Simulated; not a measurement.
## Finding the fault: twisted Zr2CO2 MXene alternating trilayer, 21.79° (105 atoms)

Program: an electronic-structure code. The cell: 21 C, 42 Zr and 42 O.

Input file input.yaml:

```yaml
crystal:
  lattice:
    - [8.7574, 0.0, 0.0]
    - [-4.3787, 7.58413, 0.0]
    - [0.0, 0.0, 33.59]
  atoms:
    - { symbol: C, position: [0.00117, 0.99959, 0.27693] }
    - { symbol: Zr, position: [0.18931, 0.23495, 0.31742] }
    - { symbol: Zr, position: [0.23899, 0.04763, 0.23614] }
    - { symbol: O, position: [0.23534, 0.04626, 0.34512] }
    - { symbol: O, position: [0.19164, 0.23946, 0.20827] }
    - { symbol: C, position: [0.14191, 0.42865, 0.27656] }
    - { symbol: Zr, position: [0.33056, 0.66509, 0.31756] }
    - { symbol: Zr, position: [0.3848, 0.47831, 0.23641] }
    - { symbol: O, position: [0.38171, 0.47669, 0.34586] }
    - { symbol: O, position: [0.3351, 0.66748, 0.20853] }
    - { symbol: C, position: [0.28465, 0.85668, 0.2773] }
    - { symbol: Zr, position: [0.47713, 0.09535, 0.31756] }
    - { symbol: Zr, position: [0.52356, 0.90388, 0.23632] }
    - { symbol: O, position: [0.52396, 0.9049, 0.34558] }
    - { symbol: O, position: [0.47549, 0.09895, 0.20831] }
    - { symbol: C, position: [0.43046, 0.28536, 0.27719] }
    - { symbol: Zr, position: [0.61799, 0.52295, 0.31729] }
    - { symbol: Zr, position: [0.66688, 0.33201, 0.23612] }
    [... 81 atom lines left out ...]
    - { symbol: O, position: [0.90634, 0.38054, 0.65502] }
    - { symbol: C, position: [0.85932, 0.57056, 0.72256] }
    - { symbol: Zr, position: [0.04897, 0.81131, 0.764] }
    - { symbol: Zr, position: [0.0964, 0.61956, 0.6821] }
    - { symbol: O, position: [0.09735, 0.62024, 0.79198] }
    - { symbol: O, position: [0.05034, 0.81223, 0.65459] }
kpoints:
  mp_grid: { grid: [1, 1, 1] }
hamiltonian:
  xc: pbe
  dispersion: d3bj
scf:
  occupations: { method: fermi_dirac, width: 0.05 }
  max_iter: 80
output:
  forces: true
basis:
  ecutwfc: 30
```

On the command line:

```console
dft run input.yaml --threads 4 --pin off --max-ram 8192MiB --backend cpu --events-out ev --progress --plain --runs-dir out
```

Numbers of over 12 decimals in the logs are rounded to 6 here.

What it wrote:

```text
Warning: basis.ecutwfc = 30 eV is below the records' recommended 420 eV, and the density's cutoff is lower with it unless basis.ecutrho_ratio is high enough to keep the records' density cutoff: compare with a run at a higher cutoff
Engine: dft, aarch64-unknown-linux-gnu
Pseudopotentials: kind: paw
Pseudopotential: C, paw, valence charge 4, recommended cutoff 420 eV (normal), C.paw
Pseudopotential: Zr, paw, valence charge 12, recommended cutoff 420 eV (normal), Zr.paw
Pseudopotential: O, paw, valence charge 6, recommended cutoff 420 eV (normal), O.paw
[... 5 lines on functional and potentials left out ...]
Crystal: 105 atoms, lattice volume = 2230.956 Å³
Basis set: ecut = 30 eV, 811 PW (Γ), exchange–correlation on 32×32×128 points (8 copies of the dense FFT grid, shifted against one another)
Bands: 525, of which v1, the nominal top of the filled ones, is band 420 counted from 1 (419 counted from 0)
Symmetry: 1 space group operations
Space group: P1 (ITA 1), of the structure as read, at distance tolerance 1.3e-4 Å
k-points: 1
[... 7 lines on functional and potentials left out ...]
Initial density: superposition of atomic densities (neutral atoms: chi_scale 0, normalization atom), corrected by the library's trained network
Initial wavefunctions: pseudopotential atomic-orbital guess
Functional: x = pbe(κ = 0.804, μ = 0.219515), c = pbe(β = 0.066725)
SCF iter   1: F=—  HF=-194359.594787 eV  |F-HF|=—  |Δ(HF+E_count)|=         —  Δρ=6.73e-1  dr2=2.69e4  ethr=1.77e-3  ⟨swp⟩=1.0  Hψ=811  notcnv=0
preconditioner: auto → LDOS  [metal: Δε(μ)=0.058 eV  Ē_g=13.585 eV  σ=0.050 eV  W_gap=0.28  n_scr=486 (ndim 8)  ℏωp=21.6 eV  f_vac=0.338  D(μ)=62.32/eV (n_scr^D=438)  β→1.0]
SCF iter   2: F=—  HF=-185466.891478 eV  |F-HF|=—  |Δ(HF+E_count)|=    8.89e3  Δρ=8.32e-2  dr2=7.18e2  ethr=1.77e-3  ⟨swp⟩=7.0  Hψ=1766  notcnv=0  defer=60
SCF iter   3: F=—  HF=-185263.441765 eV  |F-HF|=—  |Δ(HF+E_count)|=    2.03e2  Δρ=1.79e-2  dr2=1.48e2  ethr=1.77e-3  ⟨swp⟩=8.0  Hψ=1155  notcnv=0  defer=79
SCF iter   4: F=—  HF=-185246.534857 eV  |F-HF|=—  |Δ(HF+E_count)|=    1.69e1  Δρ=8.11e-3  dr2=7.57e1  ethr=1.77e-3  ⟨swp⟩=2.0  Hψ=747  notcnv=0  defer=84
SCF iter   5: F=—  HF=-185232.709545 eV  |F-HF|=—  |Δ(HF+E_count)|=    1.38e1  Δρ=4.97e-3  dr2=2.99e1  ethr=1.77e-3  ⟨swp⟩=4.0  Hψ=797  notcnv=0  defer=84
SCF iter   6: F=—  HF=-185227.120390 eV  |F-HF|=—  |Δ(HF+E_count)|=    5.59e0  Δρ=2.91e-3  dr2=4.25e0  ethr=1.77e-3  ⟨swp⟩=3.0  Hψ=962  notcnv=0  defer=84
SCF iter   7: F=—  HF=-185226.679696 eV  |F-HF|=—  |Δ(HF+E_count)|=   4.41e-1  Δρ=8.21e-4  dr2=1.08e-1  ethr=5.06e-4  ⟨swp⟩=4.0  Hψ=935  notcnv=0  defer=45
automatic band count: iteration 7 solves 486 bands in place of 525: the levels show a gap, and the empty bands left out lie too high to hold charge; the band table lists the bands solved (type scf.n_extra_bands for more)
SCF iter   8: F=—  HF=-185226.665256 eV  |F-HF|=—  |Δ(HF+E_count)|=   1.44e-2  Δρ=3.11e-4  dr2=1.79e-2  ethr=1.28e-5  ⟨swp⟩=4.0  Hψ=968  notcnv=0  defer=45
SCF iter   9: F=—  HF=-185226.663476 eV  |F-HF|=—  |Δ(HF+E_count)|=   1.78e-3  Δρ=1.47e-4  dr2=8.87e-3  ethr=2.13e-6  ⟨swp⟩=4.0  Hψ=617  notcnv=0  defer=45
SCF iter  10: F=—  HF=-185226.663065 eV  |F-HF|=—  |Δ(HF+E_count)|=   4.11e-4  Δρ=5.25e-5  dr2=9.38e-4  ethr=1.06e-6  ⟨swp⟩=3.0  Hψ=513  notcnv=0  defer=45
[...]
SCF iter  12: F=—  HF=-185227.180069 eV  |F-HF|=—  |Δ(HF+E_count)|=   5.17e-1  Δρ=3.06e-4  dr2=1.16e-2  ethr=4.95e-9  ⟨swp⟩=10.0  Hψ=2244  notcnv=0  defer=45
SCF iter  13: F=—  HF=-185227.179992 eV  |F-HF|=—  |Δ(HF+E_count)|=   7.74e-5  Δρ=2.99e-4  dr2=1.12e-2  ethr=4.95e-9  ⟨swp⟩=2.0  Hψ=442  notcnv=0  defer=45
SCF iter  14: F=—  HF=-185227.179713 eV  |F-HF|=—  |Δ(HF+E_count)|=   2.79e-4  Δρ=2.69e-4  dr2=8.92e-3  ethr=4.95e-9  ⟨swp⟩=4.0  Hψ=782  notcnv=0  defer=45
SCF iter  15: F=—  HF=-185227.178792 eV  |F-HF|=—  |Δ(HF+E_count)|=   9.20e-4  Δρ=1.25e-4  dr2=1.83e-3  ethr=4.95e-9  ⟨swp⟩=5.0  Hψ=1175  notcnv=0  defer=45
SCF iter  16: F=—  HF=-185227.178636 eV  |F-HF|=—  |Δ(HF+E_count)|=   1.56e-4  Δρ=7.35e-5  dr2=6.62e-4  ethr=4.95e-9  ⟨swp⟩=4.0  Hψ=871  notcnv=0  defer=45
SCF iter  17: F=—  HF=-185227.178549 eV  |F-HF|=—  |Δ(HF+E_count)|=   8.69e-5  Δρ=4.86e-6  dr2=3.28e-6  ethr=4.95e-9  ⟨swp⟩=4.0  Hψ=1005  notcnv=0  defer=45
SCF iter  18: F=—  HF=-185227.178550 eV  |F-HF|=—  |Δ(HF+E_count)|=   1.04e-6  Δρ=9.28e-6  dr2=1.06e-5  ethr=3.90e-10  ⟨swp⟩=3.0  Hψ=903  notcnv=0  defer=45
SCF iter  19: F=—  HF=-185227.178550 eV  |F-HF|=—  |Δ(HF+E_count)|=   4.30e-7  Δρ=7.76e-6  dr2=7.47e-6  ethr=3.90e-10  ⟨swp⟩=4.0  Hψ=922  notcnv=0  defer=45
SCF iter  20: F=—  HF=-185227.178549 eV  |F-HF|=—  |Δ(HF+E_count)|=   8.01e-7  Δρ=3.23e-6  dr2=1.29e-6  ethr=3.90e-10  ⟨swp⟩=3.0  Hψ=657  notcnv=0  defer=45
SCF iter  21: F=-185227.178549 eV  HF=-185227.178549 eV  |F-HF|=5.70e-8  |Δ(HF+E_count)|=   1.72e-7  Δρ=7.31e-7  dr2=6.77e-8  ethr=1.19e-11  ⟨swp⟩=3.0  Hψ=1960  notcnv=0
SCF 1 converged in 21 iterations: F = -185227.178549 eV  dr2 = 6.77e-8
[...]
SCF converged after 21 iterations
Free energy (F): -185227.178549 eV
Harris-Foulkes:  -185227.178549 eV  (|F-HF|=5.70e-8)
Internal energy: -185227.086371 eV  (E = F + TS)
E sigma→0 (E₀):  -185227.132460 eV
Entropy (-TS):   -0.092178 eV (-0.878 meV/atom)
Fermi energy:    15.075012 eV
--- Per-component energies (eV) ---
  E_band       = -12604.290946
  E_kinetic    = 13949.550496
  E_local      = -641578.949452  (includes V_loc(G=0)·N_el)
  E_nonlocal   = 1113.826812
  E_hartree    = 312998.064830
  E_xc         = -9286.009561
  E_vxc        = -11399.839770  (∫ρ·V_xc dr)
  E_paw        = -129000.598819  (= ΣΔE_a)
  E_vpaw       = -702.612449  (= ΣTr[D̂ρ^β])
  E_aug_tail   = 17.743796  (compensation charges beyond the density's cutoff)
  E_ewald      = 266585.008313
  E_disp       = -25.722787  (pairwise vdW)
  E_smearing   = -0.092178  (= −TS)
  E_closure    = 0.000000  (closes the sum)
  Σ components = -185227.178549   (vs F -185227.178549, Δ=0.00e0)
--- Forces (eV/Å), atoms counted from 1 ---
  atom   1  C     -1.45456868     2.11481760    -3.72574618
  atom   2  Zr     6.76408929    19.04000466   -59.30472316
  atom   3  Zr    -5.61801881    -2.35430659    61.95249471
  atom   4  O      8.09945373    -0.01748962    82.72024048
  atom   5  O     -2.53595137     0.52004397   -73.17542289
  atom   6  C      4.93300143    -2.36563629     3.76599721
  atom   7  Zr     9.93569828     2.95085162   -54.77171328
  atom   8  Zr    -9.03714900    -9.49972689    65.72786042
  atom   9  O     -3.43462080    -1.90819483    75.96292968
  atom  10  O      1.33281943    -0.33240538   -82.80575470
  atom  11  C      1.06847077    -0.54410383     0.31073382
  atom  12  Zr    -0.61202006    -3.83806404   -53.49500178
  atom  13  Zr    -4.61379624     7.24720177    63.00208057
  atom  14  O      3.07105893    -4.45454883    74.51800593
[...]
atom 104  O     -1.41850027    -3.73892649    73.62035724
  atom 105  O     -2.25338370    -5.06540321   -76.73304613
  max |Σ_I F_I| component: 2.17e-2 eV/Å
```

Elapsed: 7 s, on 4 threads of Arm Neoverse V2, shared host; peak memory 0.46 GiB; 23 s of CPU time.

Reading the cycles: dr2 is the Hartree energy of the density residual (eV), the measure of convergence; HF is the Harris–Foulkes estimate of the energy, which meets the free energy F at convergence.

Against a sound run (Kohn-Sham DFT, PBE+D3(BJ), PAW (set soft_2), plane waves):

* r.m.s. difference of force components: 36960 meV/Å
* longest difference of force vectors: 84950 meV/Å
* force difference over r.m.s. force: 14840 %

What is at fault here, and what would mend it?

A cutoff far too low: basis.ecutwfc = 30.

The fix is to take out basis.ecutwfc.

The run converged all the same, so the exit status doesn't show the fault.

[Logs are printed without paths, hosts, clocks, repeated set-up lines and the standing remarks that a program may print on its own settings, such as how far it seeks lower states.]

[Hosts, paths, dates, database ids (printed as entryN), source tags and the programs' standing remarks are cut or masked in the printed files.]
